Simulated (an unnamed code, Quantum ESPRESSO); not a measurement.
# CaHf3 (Pm-3m): zone-centre phonons, part 2 of 3

Which modes does CaHf3 (Pm-3m) have at the zone centre?

Quantum ESPRESSO 7.5; DFT PBEsol, scalar-relativistic, plane waves, PseudoDojo norm-conserving pseudopotentials.

So far. Step 4 (Relaxing the cell and atoms): Little changed from the start: no atom moved by 0.005 Å and no cell edge by 0.1 %. Step 5 (Self-consistent run for the response): The cell stands at -0.002 GPa, close enough for phonons. The relaxed cell has a = 4.535 Å (conventional setting).

The structure was built from a prototype and need not be the compound's stable phase.

## (6) Linear response at Γ

At q = 0 one unit cell holds all displacements; symmetry groups them into irreducible representations that are solved one by one. With smeared occupations no response to a homogeneous field can be asked.

The input, ph.in:

```
phonons
 &inputph
    prefix='x',
    outdir='./tmp',
    fildyn='g.dyn',
    tr2_ph=1.0d-18,
    alpha_mix(1)=0.4,
    nmix_ph=8,
 /
0.000000000000 0.000000000000 0.000000000000
```

Command:

```bash
> OMP_NUM_THREADS=1 mpirun -n 4 ph.x -nk 4 -in ph.in > ph.out
```

Output:

```text
[banners, grids, parts of the stress and lines that vanish by symmetry left out]
[banner, memory and clock lines left out]
Program PHONON v.7.5

     ./tmp/x.save/

     IMPORTANT: XC functional enforced from input :
     Exchange-correlation= PBESOL
                           (   1   4  10   8   0   0   0)
     Any further DFT definition will be discarded
     Please, verify this is what you really want

     G-vector sticks info

     Reading collected, re-writing distributed wavefunctions in ./tmp/

     Number and degeneracy of irreps per q-point
       N         xq(1)         xq(2)         xq(3)   N irreps
       1   0.000000000   0.000000000   0.000000000       4
        3   3   3   3

     Calculation of q =    0.0000000   0.0000000   0.0000000

     phonons

     bravais-lattice index     =            1
     lattice parameter (alat)  =       8.5690  a.u.
     unit-cell volume          =     629.1992 (a.u.)^3
     number of atoms/cell      =            4
     number of atomic types    =            2
     kinetic-energy cut-off    =      56.0000  Ry
     charge density cut-off    =     224.0000  Ry
     convergence threshold     =      1.0E-18
     beta                      =       0.4000
     number of iterations used =            8
     Exchange-correlation= PBESOL
                           (   1   4  10   8   0   0   0)

     celldm(1)=    8.56898  celldm(2)=    0.00000  celldm(3)=    0.00000
     celldm(4)=    0.00000  celldm(5)=    0.00000  celldm(6)=    0.00000

     crystal axes: (cart. coord. in units of alat)
               a(1) = (  1.0000  0.0000  0.0000 )
               a(2) = (  0.0000  1.0000  0.0000 )
               a(3) = (  0.0000  0.0000  1.0000 )

     reciprocal axes: (cart. coord. in units 2 pi/alat)
               b(1) = (  1.0000  0.0000  0.0000 )
               b(2) = (  0.0000  1.0000  0.0000 )
               b(3) = (  0.0000  0.0000  1.0000 )

     Atoms inside the unit cell:

     Cartesian axes

     site n.  atom      mass           positions (alat units)
        1  Ca     40.0780   tau(    1) = (    0.00000    0.00000    0.00000  )
        2  Hf    178.4900   tau(    2) = (    0.00000    0.50000    0.50000  )
        3  Hf    178.4900   tau(    3) = (    0.50000    0.00000    0.50000  )
        4  Hf    178.4900   tau(    4) = (    0.50000    0.50000    0.00000  )

     Computing dynamical matrix for
                    q = (   0.0000000   0.0000000   0.0000000 )

     49 Sym.Ops. (with q -> -q+G )

     G cutoff =  416.6266  (  35585 G-vectors)     FFT grid: ( 45, 45, 45)

     number of k points=    35  Marzari-Vanderbilt smearing, width (Ry)=  0.0200
                       cart. coord. in units 2pi/alat
        k(    1) = (   0.0000000   0.0000000   0.0000000), wk =   0.0039062
        k(    2) = (   0.0000000   0.0000000   0.1250000), wk =   0.0234375
        k(    3) = (   0.0000000   0.0000000   0.2500000), wk =   0.0234375
        [... further k-points left out ...]

     PseudoPot. # 1 for Ca read from file:
     ./pseudo/Ca.upf
     Pseudo is Norm-conserving + core correction, Zval = 10.0
     Using radial grid of 1746 points,  6 beta functions with:
                l(1) =   0
                l(2) =   0
                l(3) =   1
                l(4) =   1
                l(5) =   2
                l(6) =   2

     PseudoPot. # 2 for Hf read from file:
     ./pseudo/Hf.upf
     Pseudo is Norm-conserving + core correction, Zval = 12.0
     Using radial grid of 1656 points,  8 beta functions with:
                l(1) =   0
                l(2) =   0
                l(3) =   1
                l(4) =   1
                l(5) =   2
                l(6) =   2
                l(7) =   3
                l(8) =   3

     Mode symmetry, O_h (m-3m)  point group:

     Atomic displacements:
     There are    4 irreducible representations

     Representation     1      3 modes -  To be done

     Representation     2      3 modes -  To be done

     Representation     3      3 modes -  To be done

     Representation     4      3 modes -  To be done

     Alpha used in Ewald sum =   2.1000

     Representation #   1 modes #   1   2   3

     Self-consistent Calculation
      iter #   1   av.it.:   7.3
      thresh= 1.000E-02 alpha_mix =  0.400 |ddv_scf|^2 =  4.903E-06
      iter #   2   av.it.:  12.9
      thresh= 2.214E-04 alpha_mix =  0.400 |ddv_scf|^2 =  1.994E-06
      iter #   3   av.it.:  12.1
      thresh= 1.412E-04 alpha_mix =  0.400 |ddv_scf|^2 =  3.701E-09
      iter #   4   av.it.:  13.3
      thresh= 6.083E-06 alpha_mix =  0.400 |ddv_scf|^2 =  1.188E-10
      iter #   5   av.it.:  13.5
      thresh= 1.090E-06 alpha_mix =  0.400 |ddv_scf|^2 =  1.131E-11
      iter #   6   av.it.:  13.9
      thresh= 3.362E-07 alpha_mix =  0.400 |ddv_scf|^2 =  3.512E-13
      iter #   7   av.it.:  14.3
      thresh= 5.926E-08 alpha_mix =  0.400 |ddv_scf|^2 =  3.857E-14
      iter #   8   av.it.:  13.6
      thresh= 1.964E-08 alpha_mix =  0.400 |ddv_scf|^2 =  3.036E-15
      iter #   9   av.it.:  14.0
      thresh= 5.510E-09 alpha_mix =  0.400 |ddv_scf|^2 =  4.321E-17
      iter #  10   av.it.:  13.9
      thresh= 6.574E-10 alpha_mix =  0.400 |ddv_scf|^2 =  4.378E-18
      iter #  11   av.it.:  14.1
      thresh= 2.092E-10 alpha_mix =  0.400 |ddv_scf|^2 =  5.174E-20

     End of self-consistent calculation

     Convergence has been achieved

     Representation #   2 modes #   4   5   6

     Self-consistent Calculation
      iter #   1   av.it.:   6.6
      thresh= 1.000E-02 alpha_mix =  0.400 |ddv_scf|^2 =  1.478E-06
      iter #   2   av.it.:  12.7
      thresh= 1.216E-04 alpha_mix =  0.400 |ddv_scf|^2 =  5.378E-07
      iter #   3   av.it.:  12.1
      thresh= 7.334E-05 alpha_mix =  0.400 |ddv_scf|^2 =  6.822E-09
[...]
End of self-consistent calculation

     Convergence has been achieved

     Representation #   3 modes #   7   8   9

     Self-consistent Calculation
[...]
End of self-consistent calculation

     Convergence has been achieved

     Representation #   4 modes #  10  11  12

     Self-consistent Calculation
[...]
iter #   3   av.it.:  13.2
      thresh= 1.373E-05 alpha_mix =  0.400 |ddv_scf|^2 =  3.103E-10
      iter #   4   av.it.:  13.7
      thresh= 1.762E-06 alpha_mix =  0.400 |ddv_scf|^2 =  9.015E-13
      iter #   5   av.it.:  12.9
      thresh= 9.495E-08 alpha_mix =  0.400 |ddv_scf|^2 =  2.473E-13
      iter #   6   av.it.:  13.4
      thresh= 4.973E-08 alpha_mix =  0.400 |ddv_scf|^2 =  2.333E-15
      iter #   7   av.it.:  14.7
      thresh= 4.830E-09 alpha_mix =  0.400 |ddv_scf|^2 =  3.292E-17
      iter #   8   av.it.:  13.2
      thresh= 5.737E-10 alpha_mix =  0.400 |ddv_scf|^2 =  5.318E-18
      iter #   9   av.it.:  13.7
      thresh= 2.306E-10 alpha_mix =  0.400 |ddv_scf|^2 =  3.445E-20

     End of self-consistent calculation

     Convergence has been achieved

     Number of q in the star =    1
     List of q in the star:
          1   0.000000000   0.000000000   0.000000000

     Diagonalizing the dynamical matrix

     q = (    0.000000000   0.000000000   0.000000000 )

 **************************************************************************
     freq (    1) =      -0.248485 [THz] =      -8.288573 [cm-1]
     freq (    2) =      -0.248485 [THz] =      -8.288573 [cm-1]
     freq (    3) =      -0.248485 [THz] =      -8.288573 [cm-1]
     freq (    4) =       2.177319 [THz] =      72.627556 [cm-1]
     freq (    5) =       2.177319 [THz] =      72.627556 [cm-1]
     freq (    6) =       2.177319 [THz] =      72.627556 [cm-1]
     freq (    7) =       3.433526 [THz] =     114.530100 [cm-1]
     freq (    8) =       3.433526 [THz] =     114.530100 [cm-1]
     freq (    9) =       3.433526 [THz] =     114.530100 [cm-1]
     freq (   10) =       6.191669 [THz] =     206.531854 [cm-1]
     freq (   11) =       6.191669 [THz] =     206.531854 [cm-1]
     freq (   12) =       6.191669 [THz] =     206.531854 [cm-1]
 **************************************************************************

     Mode symmetry, O_h (m-3m)  point group:

     freq (   1-   3) =         -8.3  [cm-1]   --> T_1u G_15  G_4- I
     freq (   4-   6) =         72.6  [cm-1]   --> T_1u G_15  G_4- I
     freq (   7-   9) =        114.5  [cm-1]   --> T_2u G_25  G_5-
     freq (  10-  12) =        206.5  [cm-1]   --> T_1u G_15  G_4- I
```

Read from the output:

```
largest acoustic frequency at the zone centre before the sum rule : -8.29 cm⁻¹
highest optical zone-centre mode (no LO-TO term)                  : 206.5 cm⁻¹
lowest optical zone-centre mode                                   : 72.63 cm⁻¹
```

The acoustic modes at Γ come out as far as 8.3 cm⁻¹ from zero, where they should vanish, a small numerical error.

## (7) Zone-centre analysis

A rigid shift of the crystal must cost nothing, but grids and finite bases break this; the acoustic sum rule is imposed before the matrix is diagonalised again.

The input, dynmat.in:

```
 &input
    fildyn='g.dyn',
    asr='simple',
    fileig='dynmat.eig',
 /
```

Command:

```bash
> dynmat.x -in dynmat.in > dynmat.out
```

Output:

```text
[banner, memory and clock lines left out]
Program DYNMAT v.7.5

     Reading Dynamical Matrix from file g.dyn
     ...Force constants read
     ...epsilon and Z* not read (not found on file)
     A direction for q was not specified:TO-LO splitting will be absent

     Polarizability (A^3 units)
     multiply by 1.000000 for Clausius-Mossotti correction
         0.000000    0.000000    0.000000
         0.000000    0.000000    0.000000
         0.000000    0.000000    0.000000

     IR activities are in (D/A)^2/amu units

# mode   [cm-1]    [THz]      IR
    1     -0.00   -0.0000    0.0000
    2     -0.00   -0.0000    0.0000
    3      0.00    0.0000    0.0000
    4     72.64    2.1776    0.0000
    5     72.64    2.1776    0.0000
    6     72.64    2.1776    0.0000
    7    114.53    3.4336    0.0000
    8    114.53    3.4336    0.0000
    9    114.53    3.4336    0.0000
   10    208.67    6.2557    0.0000
   11    208.67    6.2557    0.0000
   12    208.67    6.2557    0.0000

[end of the log left out, with the tail of the file of modes that dynmat.x writes under the same name]
```

This step gave:

```yaml
highest_optical_zone_centre_mode_no_lo_to_term: 208.7 cm⁻¹
lowest_optical_zone_centre_mode: 72.64 cm⁻¹
```

Unit eigenvectors of the mass-weighted matrix after the sum rule; no LO-TO term. The modes at Γ (shares of kinetic energy by element, %):

```
mode  frequency (cm⁻¹)  symmetry  Ca %  Hf %
   1               0.0  acoustic     7    93
   2               0.0  acoustic     7    93
   3               0.0  acoustic     7    93
   4              72.6       T1u     0   100
   5              72.6       T1u     0   100
   6              72.6       T1u     0   100
   7             114.5       T2u     0   100
   8             114.5       T2u     0   100
   9             114.5       T2u     0   100
  10             208.7       T1u    93     7
  11             208.7       T1u    93     7
  12             208.7       T1u    93     7
```

Displacements in mode 6 (72.6 cm⁻¹), the largest set to 1:
```
Ca1  0.00  0.00 -0.06
Hf2 -0.01 -0.02 -0.49
Hf3  0.00  0.05 -0.49
Hf4  0.00 -0.02  1.00
```

Displacements in mode 11 (208.7 cm⁻¹), the largest set to 1:
```
Ca1  0.02 -0.08  1.00
Hf2  0.00  0.01 -0.08
Hf3  0.00  0.01 -0.08
Hf4  0.00  0.01 -0.06
```

The rule also moves an optical mode by 2.1 cm⁻¹.

## (8) Sum rules set otherwise: a sum rule for molecules or wires on a crystal

This rule also removes rotations, which suits wires and not a crystal; it is tried to see the harm.

The input, dynmat.in:

```
 &input
    fildyn='g.dyn',
    asr='one-dim',
    fileig='dynmat.eig',
 /
```

Command:

```bash
> dynmat.x -in dynmat.in > dynmat.out
```

Output:

```text
[banner, memory and clock lines left out]
Program DYNMAT v.7.5

     Reading Dynamical Matrix from file g.dyn
     ...Force constants read
     ...epsilon and Z* not read (not found on file)
asr rotation axis in 1D system=    3
     Acoustic Sum Rule: || Z*(ASR) - Z*(orig)|| =    0.000000E+00
     Acoustic Sum Rule: ||dyn(ASR) - dyn(orig)||=    1.619161E-01
     A direction for q was not specified:TO-LO splitting will be absent

     Polarizability (A^3 units)
     multiply by 1.000000 for Clausius-Mossotti correction
         0.000000    0.000000    0.000000
         0.000000    0.000000    0.000000
         0.000000    0.000000    0.000000

     IR activities are in (D/A)^2/amu units

# mode   [cm-1]    [THz]      IR
    1     -0.00   -0.0000    0.0000
    2     -0.00   -0.0000    0.0000
    3      0.00    0.0000    0.0000
    4      0.00    0.0000    0.0000
    5     72.63    2.1774    0.0000
    6     72.63    2.1774    0.0000
    7     83.56    2.5050    0.0000
    8    114.53    3.4335    0.0000
    9    114.53    3.4335    0.0000
   10    181.14    5.4304    0.0000
   11    207.28    6.2141    0.0000
   12    207.28    6.2141    0.0000

[end of the log left out, with the tail of the file of modes that dynmat.x writes under the same name]
```

The run ended normally, but on settings that are not sound.

The fault: a sum rule for molecules or wires on a crystal; 1 optical mode is projected out to zero frequency, as if it were a rotation.

For a crystal the rule has to be 'simple' or 'crystal'.

Zone-centre frequencies as printed; negative means imaginary. Modes:

| mode | frequency (cm⁻¹) |
| --- | --- |
| 1 | 0 |
| 2 | 0 |
| 3 | 0 |
| 4 | 0 |
| 5 | 72.63 |
| 6 | 72.63 |
| 7 | 83.56 |
| 8 | 114.5 |
| 9 | 114.5 |
| 10 | 181.1 |
| 11 | 207.3 |
| 12 | 207.3 |

## (9) Sum rules set otherwise (asr crystal)

The rule can be imposed in more than one way; the choices should agree where the raw error is small.

The input, dynmat.in:

```
 &input
    fildyn='g.dyn',
    asr='crystal',
    fileig='dynmat.eig',
 /
```

Command:

```bash
> dynmat.x -in dynmat.in > dynmat.out
```

Output:

```text
[banner, memory and clock lines left out]
Program DYNMAT v.7.5

     Reading Dynamical Matrix from file g.dyn
     ...Force constants read
     ...epsilon and Z* not read (not found on file)
     Acoustic Sum Rule: || Z*(ASR) - Z*(orig)|| =    0.000000E+00
     Acoustic Sum Rule: ||dyn(ASR) - dyn(orig)||=    3.316759E-03
     A direction for q was not specified:TO-LO splitting will be absent

     Polarizability (A^3 units)
     multiply by 1.000000 for Clausius-Mossotti correction
         0.000000    0.000000    0.000000
         0.000000    0.000000    0.000000
         0.000000    0.000000    0.000000

     IR activities are in (D/A)^2/amu units

# mode   [cm-1]    [THz]      IR
    1     -0.00   -0.0000    0.0000
    2      0.00    0.0000    0.0000
    3      0.00    0.0000    0.0000
    4     72.63    2.1774    0.0000
    5     72.63    2.1774    0.0000
    6     72.63    2.1774    0.0000
    7    114.53    3.4335    0.0000
    8    114.53    3.4335    0.0000
    9    114.53    3.4335    0.0000
   10    207.28    6.2141    0.0000
   11    207.28    6.2141    0.0000
   12    207.28    6.2141    0.0000

[end of the log left out, with the tail of the file of modes that dynmat.x writes under the same name]
```

Read from the output:

* highest optical zone-centre mode (no LO-TO term): 207.3 cm⁻¹
* lowest optical zone-centre mode: 72.63 cm⁻¹

Zone-centre frequencies as printed; negative means imaginary. Modes:

```csv
mode,frequency (cm⁻¹)
1,0
2,0
3,0
4,72.63
5,72.63
6,72.63
7,114.5
8,114.5
9,114.5
10,207.3
11,207.3
12,207.3
```

Against the first rule no mode moves by more than 1.4 cm⁻¹.

(Continued in part 3 of 3.)

[Host names and launcher messages were left out of these logs when they were recorded.]

[Logs are printed without paths, hosts, clocks, repeated set-up lines and the standing remarks that a program may print on its own settings, such as how far it seeks lower states.]

[Hosts, paths, dates, database ids (printed as entryN), source tags and the programs' standing remarks are cut or masked in the printed files.]
